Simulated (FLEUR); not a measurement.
# Anisotropy of 3 ML Co on Ir(111), 3 substrate layers with FLEUR, part 2 of 2

Wanted: anisotropy for 3 ML Co on Ir(111), 3 substrate layers, with the cost of each step.

FLEUR MaX-R8.1; PBE; all-electron FLAPW film, Dirac cores, scalar-relativistic bands.

So far. Step 2 (Reference state): After 75 cycles the largest moment stands at 1.90 μB.

### 5. Spin–orbit coupling, moments along z

Level of this step: PBE; all-electron FLAPW film, Dirac cores, scalar-relativistic bands with spin-orbit coupling (FLEUR).

Spin–orbit coupling ties the spins to the lattice and lets orbital moments form.

A new self-consistent run of the start ferro +++, with the moments along z. The k list default-1 (kpts.xml, not shown) is a Γ-centred 27×27×1 mesh.

inp.xml

```
<?xml version="1.0" encoding="UTF-8" standalone="no"?>
<fleurInput fleurInputVersion="0.39">
   <comment>
      CoIr
   </comment>
   <calculationSetup>
      <cutoffs Kmax="3.66" Gmax="11.0" GmaxXC="11.0" numbands="216"/>
      <scfLoop itmax="150" minDistance="0.00002" maxIterBroyd="15" imix="Anderson" alpha="0.03" precondParam="0.0" spinf="2.0" sdNocoIR="T"/>
      <coreElectrons ctail="T" frcor="F" kcrel="0" coretail_lmax="0"/>
      <xcFunctional name="pbe" relativisticCorrections="F"/>
      <magnetism jspins="2"/>
      <soc l_soc="T" theta="0.0" phi="0.0" spav="F"/>
      <expertModes spex="0" secvar="F"/>
      <geometryOptimization l_f="F" forcealpha="1.0" forcemix="BFGS" epsdisp="0.00001" epsforce="0.00001"/>
      <ldaU l_linMix="F" mixParam="0.05" spinf="1.0"/>
   </calculationSetup>
   <cell>
      <bzIntegration valenceElectrons="96.0" mode="hist" fermiSmearingEnergy="0.00183747">
         <kPointListSelection listName="default-1"/>
         <xi:include xmlns:xi="http://www.w3.org/2001/XInclude" href="kpts.xml"> </xi:include>
      </bzIntegration>
      <xi:include xmlns:xi="http://www.w3.org/2001/XInclude" href="sym.xml"> </xi:include>
      <filmLattice scale="1.0" dVac="25.36" dTilda="27.86">
         <bravaisMatrixFilm>
            <row-1>    5.1298510166768621    -0.0000001111158961</row-1>
            <row-2>   -2.5649254121041283     4.4425813536382073</row-2>
         </bravaisMatrixFilm>
         <vacuumEnergyParameters vacuum="1" spinUp="-.25" spinDown="-.25"/>
         <vacuumEnergyParameters vacuum="2" spinUp="-.25" spinDown="-.25"/>
      </filmLattice>
   </cell>
   <atomSpecies>
      <species name="Iridium (Ir)" element="Ir" atomicNumber="77">
         <mtSphere radius="2.44" gridPoints="807" logIncrement="0.017"/>
         <atomicCutoffs lmax="10" lnonsphr="8"/>
         <electronConfig flipSpins="F">
            <coreConfig>(1s1/2) (2s1/2) (2p1/2) (2p3/2) (3s1/2) (3p1/2) (3p3/2) (4s1/2) (3d3/2) (3d5/2) (4p1/2) (4p3/2) (5s1/2) (4d3/2) (4d5/2) (4f5/2) (4f7/2)</coreConfig>
            <valenceConfig>(5p1/2) (5p3/2) (6s1/2) (5d3/2) (5d5/2)</valenceConfig>
            <stateOccupation state="(5d3/2)" spinUp="1.400000" spinDown="1.400000"/>
            <stateOccupation state="(5d5/2)" spinUp="2.100000" spinDown="2.100000"/>
         </electronConfig>
         <energyParameters s="6" p="6" d="5" f="5"/>
         <lo type="SCLO" l="1" n="5" eDeriv="0"/>
      </species>
      <species name="Cobalt (Co2.000" element="Co" atomicNumber="27">
         <mtSphere radius="2.24" gridPoints="741" logIncrement="0.016"/>
         <atomicCutoffs lmax="8" lnonsphr="6"/>
         <electronConfig flipSpins="F">
            <coreConfig>(1s1/2) (2s1/2) (2p1/2) (2p3/2)</coreConfig>
            <valenceConfig>(3s1/2) (3p1/2) (3p3/2) (4s1/2) (3d3/2) (3d5/2)</valenceConfig>
            <stateOccupation state="(3d3/2)" spinUp="1.5" spinDown="1.3"/>
            <stateOccupation state="(3d5/2)" spinUp="3.0" spinDown="1.2"/>
         </electronConfig>
         <energyParameters s="4" p="4" d="3" f="4"/>
         <lo type="SCLO" l="0" n="3" eDeriv="0"/>
         <lo type="SCLO" l="1" n="3" eDeriv="0"/>
      </species>
   </atomSpecies>
   <atomGroups>
      <atomGroup species="Iridium (Ir)">
         <filmPos label="                   1">.0000000000 .0000000000 -9.8378477859</filmPos>
         <force calculate="T" relaxXYZ="TTT"/>
      </atomGroup>
      <atomGroup species="Iridium (Ir)">
         <filmPos label="                   2">-1.000/3.000 1.000/3.000 -5.6494448121</filmPos>
         <force calculate="T" relaxXYZ="TTT"/>
      </atomGroup>
      <atomGroup species="Iridium (Ir)">
         <filmPos label="                   3">1.000/3.000 -1.000/3.000 -1.4610418383</filmPos>
         <force calculate="T" relaxXYZ="TTT"/>
      </atomGroup>
      <atomGroup species="Cobalt (Co2.000">
         <filmPos label="                   4">.0000000000 .0000000000 2.4764961323</filmPos>
         <force calculate="T" relaxXYZ="TTT"/>
      </atomGroup>
      <atomGroup species="Cobalt (Co2.000">
         <filmPos label="                   5">-1.000/3.000 1.000/3.000 6.1571719591</filmPos>
         <force calculate="T" relaxXYZ="TTT"/>
      </atomGroup>
      <atomGroup species="Cobalt (Co2.000">
         <filmPos label="                   6">1.000/3.000 -1.000/3.000 9.8378477859</filmPos>
         <force calculate="T" relaxXYZ="TTT"/>
      </atomGroup>
   </atomGroups>
   <output dos="F" band="F" slice="F">
      <bandDOS minEnergy="-.5*Htr" maxEnergy="0.5*Htr" sigma="0.015" storeEVData="T"/>
      <plotting iplot="0" polar="F">
         <plot TwoD="T" vec1="  1.0  0.0  0.0" vec2="  0.0  1.0  0.0" vec3="  0.0  0.0  1.0" zero="  0.0  0.0 -0.5" file="plot"/>
      </plotting>
      <moessbauerParams electricFieldGradient="F" isomerShift="F" coreHyperfine="F" valenceHyperfine="F"/>
   </output>
</fleurInput>
```

crystal.txt

```
CoIr
&input film=T cartesian=F /
2.71460025339  -0.00000005880  0.00000000000
-1.35730007577  2.35091280996  0.00000000000
0.00000000000  0.00000000000  1.00000000000
1.8897261246
1.0 1.0 1.0

6
77 0.00000000000  0.00000000000  -9.83784778588
77 0.66666666667  0.33333333333  -5.64944481209
77 0.33333333333  0.66666666667  -1.46104183830
27 0.00000000000  0.00000000000  2.47649613228 : 2.000
27 0.66666666667  0.33333333333  6.15717195908 : 2.000
27 0.33333333333  0.66666666667  9.83784778588 : 2.000

&soc 0.0000000 0.0000000 /
&kpt div1=27 div2=27 div3=1 gamma=T /
```

Started as:

```bash
$ OMP_NUM_THREADS=1 inpgen -f crystal.txt > inpgen.log  # inp.xml is then edited as shown
$ OMP_NUM_THREADS=1 mpirun -n 8 fleur_MPI > fleur.log
```

The log of the run:

```text
[banner, memory and clock lines left out]
Welcome to FLEUR        (www.flapw.de)
      MaX-Release 8.1          (www.max-centre.eu)

 ========== k-point set info ==========
 Selected k-point list: default-1
 k-point list type: mesh
 0 x 0 x 0
 Number of k points: 248

 [... set-up left out ...]
 Iteration:     1   Distance:      35.04320937 me/bohr^3
 Iteration:     2   Distance:      59.22082752 me/bohr^3
 Iteration:     3   Distance:      49.62396195 me/bohr^3
 Iteration:     4   Distance:      35.36995171 me/bohr^3
 Iteration:     5   Distance:      36.66192814 me/bohr^3
 Iteration:     6   Distance:      32.23079274 me/bohr^3
 Iteration:     7   Distance:      23.30976706 me/bohr^3
 Iteration:     8   Distance:      14.40711425 me/bohr^3
[... lines left out ...]
[... 11 iterations left out ...]
[... lines left out ...]
 Iteration:    26   Distance:       1.82627086 me/bohr^3
 Iteration:    27   Distance:       0.88097366 me/bohr^3
 Iteration:    28   Distance:       0.83812582 me/bohr^3
 Iteration:    29   Distance:       1.08573075 me/bohr^3
 Iteration:    30   Distance:       6.97164667 me/bohr^3
 Iteration:    31   Distance:       1.74455447 me/bohr^3

--- out.xml (last complete iteration) ---
<iteration numberForCurrentRun="   31" overallNumber="   31">
         [... left out ...]
         <bandgap value="0.0000000000" units="eV"/>
         <sumValenceSingleParticleEnergies value="-114.7698097374" units="Htr"/>
         <FermiEnergy value="-0.1700800333" units="Htr"/>
         [... left out ...]
         <magneticMomentsInMTSpheres units="muBohr">
            <globalMagMoment atomType="1" vec="0.00000   0.00000  -0.06019"/>
            <globalMagMoment atomType="2" vec="0.00000   0.00000  -0.05984"/>
            <globalMagMoment atomType="3" vec="0.00000   0.00000   0.09233"/>
            <globalMagMoment atomType="4" vec="0.00000   0.00000   1.75598"/>
            <globalMagMoment atomType="5" vec="0.00000   0.00000   1.90957"/>
            <globalMagMoment atomType="6" vec="0.00000   0.00000   1.96445"/>
         </magneticMomentsInMTSpheres>
         <orbitalMomentsInMTSpheres units="muBohr">
            <globalMagMoment atomType="1" vec="0.00000   0.00000  -0.00553"/>
            <globalMagMoment atomType="2" vec="0.00000   0.00000  -0.01310"/>
            <globalMagMoment atomType="3" vec="0.00000   0.00000  -0.00192"/>
            <globalMagMoment atomType="4" vec="0.00000   0.00000   0.09436"/>
            <globalMagMoment atomType="5" vec="0.00000   0.00000   0.09604"/>
            <globalMagMoment atomType="6" vec="0.00000   0.00000   0.12784"/>
         </orbitalMomentsInMTSpheres>
         [... left out ...]
         <totalEnergy value="   -57754.9022176817" units="Htr">
            <sumOfEigenvalues value="   -35463.9013520795">
               <coreElectrons value="-35349.1315423422"/>
               <valenceElectrons value="-114.7698097374"/>
            </sumOfEigenvalues>
         [... left out ...]
            <freeEnergy value="-57754.9045089215"/>
            <extrapolationTo0K value="-57754.9033633016"/>
         </totalEnergy>
         <densityConvergence units="me/bohr^3">
            <chargeDensity spin="1" distance="0.4733422887"/>
            <chargeDensity spin="2" distance="1.5301371988"/>
            <overallChargeDensity distance="1.7445544715"/>
            <spinDensity distance="1.4447405424"/>
         </densityConvergence>
      </iteration>
```

Wall time 35 min (8 MPI ranks of Arm Neoverse V2, shared host); peak memory 3.2 GiB.

The run was cut off at its time limit.

After 31 cycles the density distance stands at 1.7 me/bohr³, above the threshold of 2e-05.

### 6. Summary of results

```
reference state                      : ferromagnetic, with opposed induced moments
largest sphere moment                : 1.90 μB
easy direction of those tried        : z
energy along x less z, force theorem : 0.886 meV a primitive cell
```

**Reading.** By the force theorem the moments prefer z; shape anisotropy is not in it, and in a film it favours the plane. The difference for the second direction goes from 1.1 meV (mesh 17×17×1, 192 states, 24 min of CPU time) to 0.89 meV (mesh 27×27×1, 192 states, 59 min), so it is not converged. The self-consistent run with spin–orbit coupling gave no result. The state was typed, and no other order was converged beside it, so it need not be the ground state. A substrate of 3 unrelaxed layers is a model; thickness and relaxation can move these numbers.

[Logs and program files are shortened in this print: banners, set-up blocks, solver, clock and traceback lines can be left out without a mark of their own.]

[Logs are printed without paths, hosts, clocks, repeated set-up lines and the standing remarks that a program may print on its own settings, such as how far it seeks lower states.]

[Hosts, paths, dates, database ids (printed as entryN), source tags and the programs' standing remarks are cut or masked in the printed files.]

[Where a cell is said to come from a database of computed structures, the database is the Materials Project.]
